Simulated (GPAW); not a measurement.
# wurtzite (AlN)₁₋ₓ(InN)ₓ at x = 0.75: the N K absorption edge

Aim: the N K edge in wurtzite (AlN)₁₋ₓ(InN)ₓ at x = 0.75, one member of a composition series.

Calculated with GPAW 26.7.0; X-ray absorption from dipole matrix elements to empty bands, plane-wave PAW LDA.

**1. Set-up**

The cell holds 16 atoms: 6 In, 8 N and 2 Al. Its edges and angles: a = 6.873 Å, b = 5.953 Å, c = 5.523 Å, α = 90.0°, β = 90.0°, γ = 90.0°. 16-atom wurtzite cell, 6 of 8 Al sites taken by In at random, lattice constants typed for the ends and interpolated (Vegard).

As a file:

```cif
data_structure
_symmetry_space_group_name_H-M 'P 1'
_symmetry_Int_Tables_number 1
_cell_length_a 6.8735
_cell_length_b 5.9526
_cell_length_c 5.5228
_cell_angle_alpha 90.000
_cell_angle_beta 90.000
_cell_angle_gamma 90.000
_cell_volume 225.97
loop_
_atom_site_label
_atom_site_type_symbol
_atom_site_fract_x
_atom_site_fract_y
_atom_site_fract_z
_atom_site_occupancy
In1 In 0.99567 0.00039 0.99970 1
N2 N 0.99837 0.33598 0.11894 1
Al3 Al 0.99965 0.33544 0.49784 1
N4 N 0.99613 0.99826 0.62229 1
In5 In 0.24957 0.49582 0.00144 1
N6 N 0.25013 0.83758 0.12300 1
In7 In 0.25121 0.83641 0.49835 1
N8 N 0.24796 0.50138 0.62250 1
In9 In 0.49700 0.00113 0.99629 1
N10 N 0.50074 0.33070 0.12235 1
In11 In 0.50190 0.33367 0.49861 1
N12 N 0.50302 0.99581 0.62323 1
Al13 Al 0.74780 0.49680 0.00205 1
N14 N 0.75103 0.83561 0.11741 1
In15 In 0.75036 0.83432 0.50081 1
N16 N 0.75187 0.49994 0.62093 1
```

**2. Relaxation**

Bond lengths around the absorber set the edge shape, so the atoms are relaxed before any spectrum.

File relax.py:

```python
import numpy as np
from ase import Atoms
from ase.parallel import parprint, paropen
from gpaw import GPAW, PW, FermiDirac, Mixer, MixerDif, setup_paths
from ase.optimize import BFGS

atoms = Atoms('InNAlNInNInNInNInNAlNInN',
    cell=[[6.8735, 0, 0],
     [0, 5.952626, 0],
     [0, 0, 5.52275]],
    scaled_positions=[[0.995665, 0.000389, 0.999699],
     [0.998371, 0.33598, 0.118942],
     [0.999648, 0.335441, 0.497841],
     [0.996134, 0.998255, 0.622288],
     [0.249567, 0.495821, 0.001441],
     [0.250135, 0.837578, 0.123002],
     [0.251206, 0.836409, 0.498353],
     [0.247957, 0.501383, 0.622495],
     [0.496999, 0.001127, 0.996293],
     [0.500743, 0.330696, 0.122353],
     [0.501901, 0.333674, 0.498608],
     [0.503022, 0.995814, 0.623234],
     [0.747803, 0.496796, 0.002051],
     [0.751026, 0.835606, 0.117413],
     [0.750357, 0.834325, 0.500812],
     [0.751873, 0.499944, 0.62093]],
    pbc=True)
atoms.calc = GPAW(legacy_gpaw=True, mode=PW(500, force_complex_dtype=True), xc='LDA', setups={},
    kpts={'size': (3, 3, 3), 'gamma': True}, occupations=FermiDirac(0.08),
    charge=0, mixer=Mixer(0.1, 5, 50), maxiter=150,
    convergence={'density': 0.0001, 'eigenstates': 1e-6}, txt='relax.txt')
steps = []
opt = BFGS(atoms, logfile='-')
opt.attach(lambda: steps.append([atoms.get_potential_energy(), float(np.linalg.norm(atoms.get_forces(), axis=1).max())]))
done = opt.run(fmax=0.05, steps=30)
out = dict(done=bool(done), steps=steps, frac=atoms.get_scaled_positions().tolist())
import json
with paropen('out.json', 'w') as f:
    json.dump(out, f)
```

Command:

```sh
OMP_NUM_THREADS=1 mpirun -n 4 gpaw python relax.py
```

Numbers of over 12 decimals in the logs are rounded to 6 here.

What it wrote:

```text
Input parameters:
  convergence: {density: 0.0001,
                eigenstates: 1e-06}
  kpts: {gamma: True,
         size: (3, 3, 3)}
  maxiter: 150
  mixer: {backend: pulay,
          beta: 0.1,
          method: separate,
          nmaxold: 5,
          weight: 50}
  mode: {ecut: 500.0,
         force_complex_dtype: True,
         name: pw}
  occupations: {fixmagmom: False,
                name: fermi-dirac,
[...]
Forces in eV/Ang:
[...]
14 In   -0.00056    0.00358    0.02229
 15 N     0.01951   -0.04414    0.00963
Step     Time          Energy          fmax
BFGS:    0 02:33:11     -101.387201        3.023062
BFGS:    1 02:33:43     -102.023231        2.437335
BFGS:    2 02:34:24     -103.277448        1.061205
BFGS:    3 02:34:56     -103.364232        0.687253
[...]
BFGS:   11 02:37:37     -103.471049        0.054754
BFGS:   12 02:37:50     -103.471325        0.049205
[key lines of the parts left out:]
Converged after 4 iterations.
Dipole moment: (14.332589, -2.948316, -6.596876) |e|*Ang
Free energy:   -103.471325
Fermi level: 6.47677
```

Elapsed: 5.6 min, on 4 MPI ranks of Arm Neoverse V1, shared host; peak memory 0.34 GiB.

In 12 steps the energy fell by 2086 meV (energies extrapolated to zero smearing) and the largest force to 0.049 eV/Å. Atom 2 (N; the text counts from 1, the script from 0) is among those that moved most, by 0.25 Å.

**3. Ground state of the crystal**

The ground state comes first: it tells whether the system has a gap, which decides how the excited electron is treated.

File scf.py:

```python
import numpy as np
from ase import Atoms
from ase.parallel import parprint, paropen
from gpaw import GPAW, PW, FermiDirac, Mixer, MixerDif, setup_paths
from gpaw.test import gen
setup_paths.insert(0, '.')
gen('N', name='nch1s', xcname='LDA', corehole=(1, 0, 0), write_xml=True)
from gpaw.mpi import world
world.barrier()

atoms = Atoms('InNAlNInNInNInNInNAlNInN',
    cell=[[6.8735, 0, 0],
     [0, 5.952626, 0],
     [0, 0, 5.52275]],
    scaled_positions=[[0.9911819, 0.0121848, 0.9994697],
     [0.9749285, 0.3481417, 0.1509815],
     [0.9933664, 0.3370591, 0.5005413],
     [0.9961487, 0.0336155, 0.6089845],
     [0.2419932, 0.4956537, 0.0015376],
     [0.2464296, 0.8394242, 0.1128615],
     [0.2417179, 0.8349289, 0.5011395],
     [0.2277493, 0.4840371, 0.6067343],
     [0.5073352, 0.9987194, 0.0011042],
     [0.5215434, 0.3495631, 0.106653],
     [0.5072423, 0.3382432, 0.5014578],
     [0.5025361, 0.9945408, 0.6128598],
     [0.7559064, 0.4966589, 0.000458],
     [0.7528413, 0.8000911, 0.1090771],
     [0.7578432, 0.8215481, 0.4994416],
     [0.7742788, 0.4855356, 0.6509771]],
    pbc=True)
atoms.calc = calc = GPAW(legacy_gpaw=True, mode=PW(500, force_complex_dtype=True), xc='LDA', setups={3: 'nch1s'},
    kpts={'size': (4, 4, 5), 'gamma': True}, occupations=FermiDirac(0.05),
    charge=0, mixer=Mixer(0.1, 5, 50), maxiter=150,
    convergence={'density': 0.0001, 'eigenstates': 1e-6}, txt='scf.txt')
energy = atoms.get_potential_energy() + calc.get_reference_energy()
ef = calc.get_fermi_level()
out = dict(energy=energy, fermi=ef, forces=atoms.get_forces().tolist())
parprint(f'all-electron energy {energy:.4f} eV, Fermi level {ef:.4f} eV')
ev = np.array([[calc.get_eigenvalues(k, s) for k in range(len(calc.get_ibz_k_points()))] for s in range(calc.get_number_of_spins())])
out['homo'], out['lumo'], out['counts'] = ev[ev < ef].max(), ev[ev > ef].min(), sorted(set((ev < ef).sum((0, 2)).tolist()))
out['filled'] = (ev[:, 0] < ef).sum(1).tolist()
import json
with paropen('out.json', 'w') as f:
    json.dump(out, f)
```

Command:

```sh
OMP_NUM_THREADS=1 mpirun -n 4 gpaw python scf.py
```

What it wrote:

```text
Input parameters:
  convergence: {density: 0.0001,
                eigenstates: 1e-06}
  kpts: {gamma: True,
         size: (4, 4, 5)}
  maxiter: 150
  mixer: {backend: pulay,
          beta: 0.1,
          method: separate,
          nmaxold: 5,
          weight: 50}
  mode: {ecut: 500.0,
         force_complex_dtype: True,
         name: pw}
  occupations: {fixmagmom: False,
                name: fermi-dirac,
                width: 0.05}
  setups: {3: nch1s}

Initialize ...

[... PAW data sets ...]

Reference energy: -983929.580693  # eV

Spin-paired calculation

[... convergence settings ...]
Symmetries present (total): 1
  [... symmetry matrices ...]

80 k-points: 4 x 4 x 5 Monkhorst-Pack grid + [1/8,1/8,0.000000]
42 k-points in the irreducible part of the Brillouin zone
       k-points in crystal coordinates                weights
   0:     0.00000000    0.00000000    0.00000000          1/80
   1:     0.00000000    0.00000000    0.20000000          2/80
   2:     0.00000000    0.00000000    0.40000000          2/80
   3:     0.00000000    0.25000000   -0.40000000          2/80
   4:     0.00000000    0.25000000   -0.20000000          2/80
   5:     0.00000000    0.25000000    0.00000000          2/80
   6:     0.00000000    0.25000000    0.20000000          2/80
   7:     0.00000000    0.25000000    0.40000000          2/80
   8:     0.00000000    0.50000000    0.00000000          1/80
   9:     0.00000000    0.50000000    0.20000000          2/80
          ...
  41:     0.50000000    0.50000000    0.40000000          2/80

Wave functions: Plane wave expansion
  Cutoff energy: 500.000 eV
  Number of coefficients (min, max): 5697, 5780
  Pulay-stress correction: 0.000000 eV/Ang^3 (de/decut=0.000000)
  Using FFTW library
  Wavefunction extrapolation:
    Improved wavefunction reuse through dual PAW basis

Occupation numbers: Fermi-Dirac:
  width: 0.0500  # eV

Eigensolver
   Davidson(niter=2)

Densities:
  Coarse grid: 36*32*30 grid
  Fine grid: 72*64*60 grid
  Total Charge: 0.000000

Density mixing:
  Method: separate
  Backend: pulay
  Linear mixing parameter: 0.1
  old densities: 5
  Width of damping distribution: 1.1
  Damping of long wavelength oscillations: 50

[... Hamiltonian set-up ...]
Number of atoms: 16
Number of atomic orbitals: 94
Number of bands in calculation: 79
Number of valence electrons: 124
Bands to converge: occupied

... initialized

Initializing position-dependent things.

Density initialized from atomic densities
Creating initial wave functions:
  79 bands from LCAO basis set

Positions:
   0 In     6.812889    0.072532    5.519821    ( 0.0000,  0.0000,  0.0000)
   1 N      6.701171    2.072357    0.833833    ( 0.0000,  0.0000,  0.0000)
   2 Al     6.827904    2.006387    2.764364    ( 0.0000,  0.0000,  0.0000)
   3 N      6.847028    0.200100    3.363269    ( 0.0000,  0.0000,  0.0000)
   4 In     1.663340    2.950441    0.008492    ( 0.0000,  0.0000,  0.0000)
   5 N      1.693834    4.996778    0.623306    ( 0.0000,  0.0000,  0.0000)
   6 In     1.661448    4.970019    2.767668    ( 0.0000,  0.0000,  0.0000)
[...]
13 N      5.174655    4.762643    0.602406    ( 0.0000,  0.0000,  0.0000)
  14 In     5.209035    4.890369    2.758291    ( 0.0000,  0.0000,  0.0000)
  15 N      5.322005    2.890212    3.595184    ( 0.0000,  0.0000,  0.0000)

Unit cell:
           periodic     x           y           z      points  spacing
  1. axis:    yes    6.873500    0.000000    0.000000    36     0.1909
  2. axis:    yes    0.000000    5.952626    0.000000    32     0.1860
  3. axis:    yes    0.000000    0.000000    5.522750    30     0.1841

  Lengths:   6.873500   5.952626   5.522750
  Angles:   90.000000  90.000000  90.000000

Effective grid spacing dv^(1/3) = 0.1870

iter:   1  -118.917463
iter:   2  -110.914493   -1.00  -0.83
iter:   3  -103.917854   -0.65  -0.96
iter:   4  -103.626268   -1.82  -1.36
iter:   5  -103.509926   -2.78  -1.65
iter:   6  -103.496093   -3.19  -2.35
iter:   7  -103.495195c  -4.27  -2.61
iter:   8  -103.494494c  -4.45  -2.75
iter:   9  -103.494020c  -4.68  -3.05
iter:  10  -103.493954c  -5.97  -3.27
iter:  11  -103.493902c  -5.65  -3.37
iter:  12  -103.493925c  -5.79  -3.63
iter:  13  -103.493895c  -6.18c -3.71
iter:  14  -103.493895c  -6.76c -3.81
iter:  15  -103.493894c  -6.79c -3.92
iter:  16  -103.493894c  -7.75c -4.33c

Converged after 16 iterations.

Dipole moment: (14.334092, -2.947627, -6.599049) |e|*Ang

Energy contributions relative to reference atoms: (reference = -983929.580693)

Kinetic:       +147.260527
Potential:     -127.003127
External:        +0.000000
XC:            -123.422620
Entropy (-ST):   -0.000296
Local:           -0.328526
SIC:             +0.000000
--------------------------
Free energy:   -103.494042
Extrapolated:  -103.493894

Showing only first 2 kpts
 Kpt  Band  Eigenvalues  Occupancy
  0    60      6.07409    1.99918
  0    61      6.24096    1.97728
  0    62      6.65779    0.04085
  0    63      9.20806    0.00000

  1    60      5.99025    1.99985
  1    61      6.14679    1.99651
  1    62      7.59057    0.00000
  1    63      9.25269    0.00000

Fermi level: 6.46427

Gap: 0.417 eV
Transition (v -> c):
  (s=0, k=0, n=61, [0.00, 0.00, 0.00]) -> (s=0, k=0, n=62, [0.00, 0.00, 0.00])
No difference between direct/indirect transitions

Forces in eV/Ang:
  0 In   -0.00570   -0.00389    0.01623
  1 N    -0.00327    0.03657   -0.00088
  2 Al    0.00179    0.00334    0.01726
  3 N    -0.00051    0.00505   -0.03072
  4 In    0.00165   -0.00209   -0.01018
  5 N     0.00746    0.01703   -0.00158
  6 In    0.00367   -0.01684   -0.00973
[...]
13 N     0.00996   -0.00765   -0.03901
 14 In   -0.00078    0.00794    0.02280
 15 N     0.00942   -0.03344   -0.00243
Scalar-relativistic atomic LDA calculation for N (Nitrogen, Z=7)
Core hole in 1s state (1s occupation: 2.0)
300 radial gridpoints.
|------------------------------------------------|
|------------------------------------------------|
[... the atom generator's iteration count ...]

Energy contributions:
-------------------------
Kinetic:      +53.816217
XC:            -6.142385
Potential:   -101.727472
-------------------------
Total:        -54.053639

state      eigenvalue         ekin         rmax
-----------------------------------------------
1s^2.0 :   -14.019608    21.782698        0.149
2s^2.0 :    -0.676924     2.368146        1.016
2p^3.0 :    -0.265967     1.838177        0.965
-----------------------------------------------
(units: Bohr and Hartree)

Generating PAW setup
Kinetic energy of the core from tauc = 43.592016
Cutoffs:
rc(s)=1.140
rc(p)=1.000
rc(d)=1.090
rc(vbar)=1.120
rc(comp)=1.090
rc(nct)=1.140

Kinetic energy of the core states: 43.565395
Charge: 0.0
Core electrons: 2.0
Valence electrons: 5.0
Pseudo-core charge: 0.013034
Shape function alpha=8.417
Pseudo-electron charge 5.012684
state    eigenvalue         norm
--------------------------------
2s(2) :    -0.676924     1.071713
*s    :     0.323076
2p(3) :    -0.265967     0.952074
*p    :     0.734033
*d    :     0.000000
--------------------------------

Diagonalizing with gridspacing h=0.050

state   all-electron     PAW
-------------------------------
2s:      -0.676924    -0.677975
2p:      -0.265967    -0.268121
*d:                    0.048644
*f:                    0.076426
-------------------------------
all-electron energy -984033.0746 eV, Fermi level 6.4643 eV
```

The job ended after 2.5 min (4 MPI ranks; peak memory 0.41 GiB).

The mesh shows a gap of 0.42 eV. The excited electron is kept all the same, so that all members of the series, with or without a gap, are treated alike.

**4. Cell without a hole, the energy reference**

The photon energy needs a difference of total energies, so the cell and mesh of the coming hole run are first run without a hole.

Changes to scf.py since step 3:

```diff
@@ -32,3 +32,3 @@
 atoms.calc = calc = GPAW(legacy_gpaw=True, mode=PW(500, force_complex_dtype=True), xc='LDA', setups={3: 'nch1s'},
-    kpts={'size': (4, 4, 5), 'gamma': True}, occupations=FermiDirac(0.05),
+    kpts={'size': (3, 3, 3), 'gamma': True}, occupations=FermiDirac(0.02),
     charge=0, mixer=Mixer(0.1, 5, 50), maxiter=150,
```

What it wrote:

```text
Input parameters:
  convergence: {density: 0.0001,
                eigenstates: 1e-06}
  kpts: {gamma: True,
         size: (3, 3, 3)}
  maxiter: 150
  mixer: {backend: pulay,
          beta: 0.1,
          method: separate,
          nmaxold: 5,
          weight: 50}
  mode: {ecut: 500.0,
         force_complex_dtype: True,
         name: pw}
  occupations: {fixmagmom: False,
                name: fermi-dirac,
[...]
2s(2) :    -0.676924     1.071713
*s    :     0.323076
2p(3) :    -0.265967     0.952074
*p    :     0.734033
*d    :     0.000000
--------------------------------

Diagonalizing with gridspacing h=0.050

state   all-electron     PAW
-------------------------------
2s:      -0.676924    -0.677975
2p:      -0.265967    -0.268121
*d:                    0.048644
*f:                    0.076426
-------------------------------
all-electron energy -984033.0509 eV, Fermi level 6.4518 eV
[key lines of the parts left out:]
Converged after 16 iterations.
Dipole moment: (14.332347, -2.948759, -6.595596) |e|*Ang
Free energy:   -103.470180
Fermi level: 6.45176
```

Run time: 57 s. Hardware: 4 MPI ranks; peak memory 0.32 GiB; 3.8 min of CPU time.

Reference energy: -984033.051 eV with the cores included.

(Continued in part 2 of 3.)

[Banner, clock and machine lines of the logs are left out without a mark of their own.]

[Logs are printed without paths, hosts, clocks, repeated set-up lines and the standing remarks that a program may print on its own settings, such as how far it seeks lower states.]

[Hosts, paths, dates, database ids (printed as entryN), source tags and the programs' standing remarks are cut or masked in the printed files.]

[Lists of maxima count a maximum above −3 eV only where it reaches 4 % of the highest in the window and stands out from its surroundings by 2 % of it (1.5 % where it reaches 55 %); shoulders and weaker maxima are passed over, and of the rest the first, up to two pre-edge ones and the few strongest are named.]
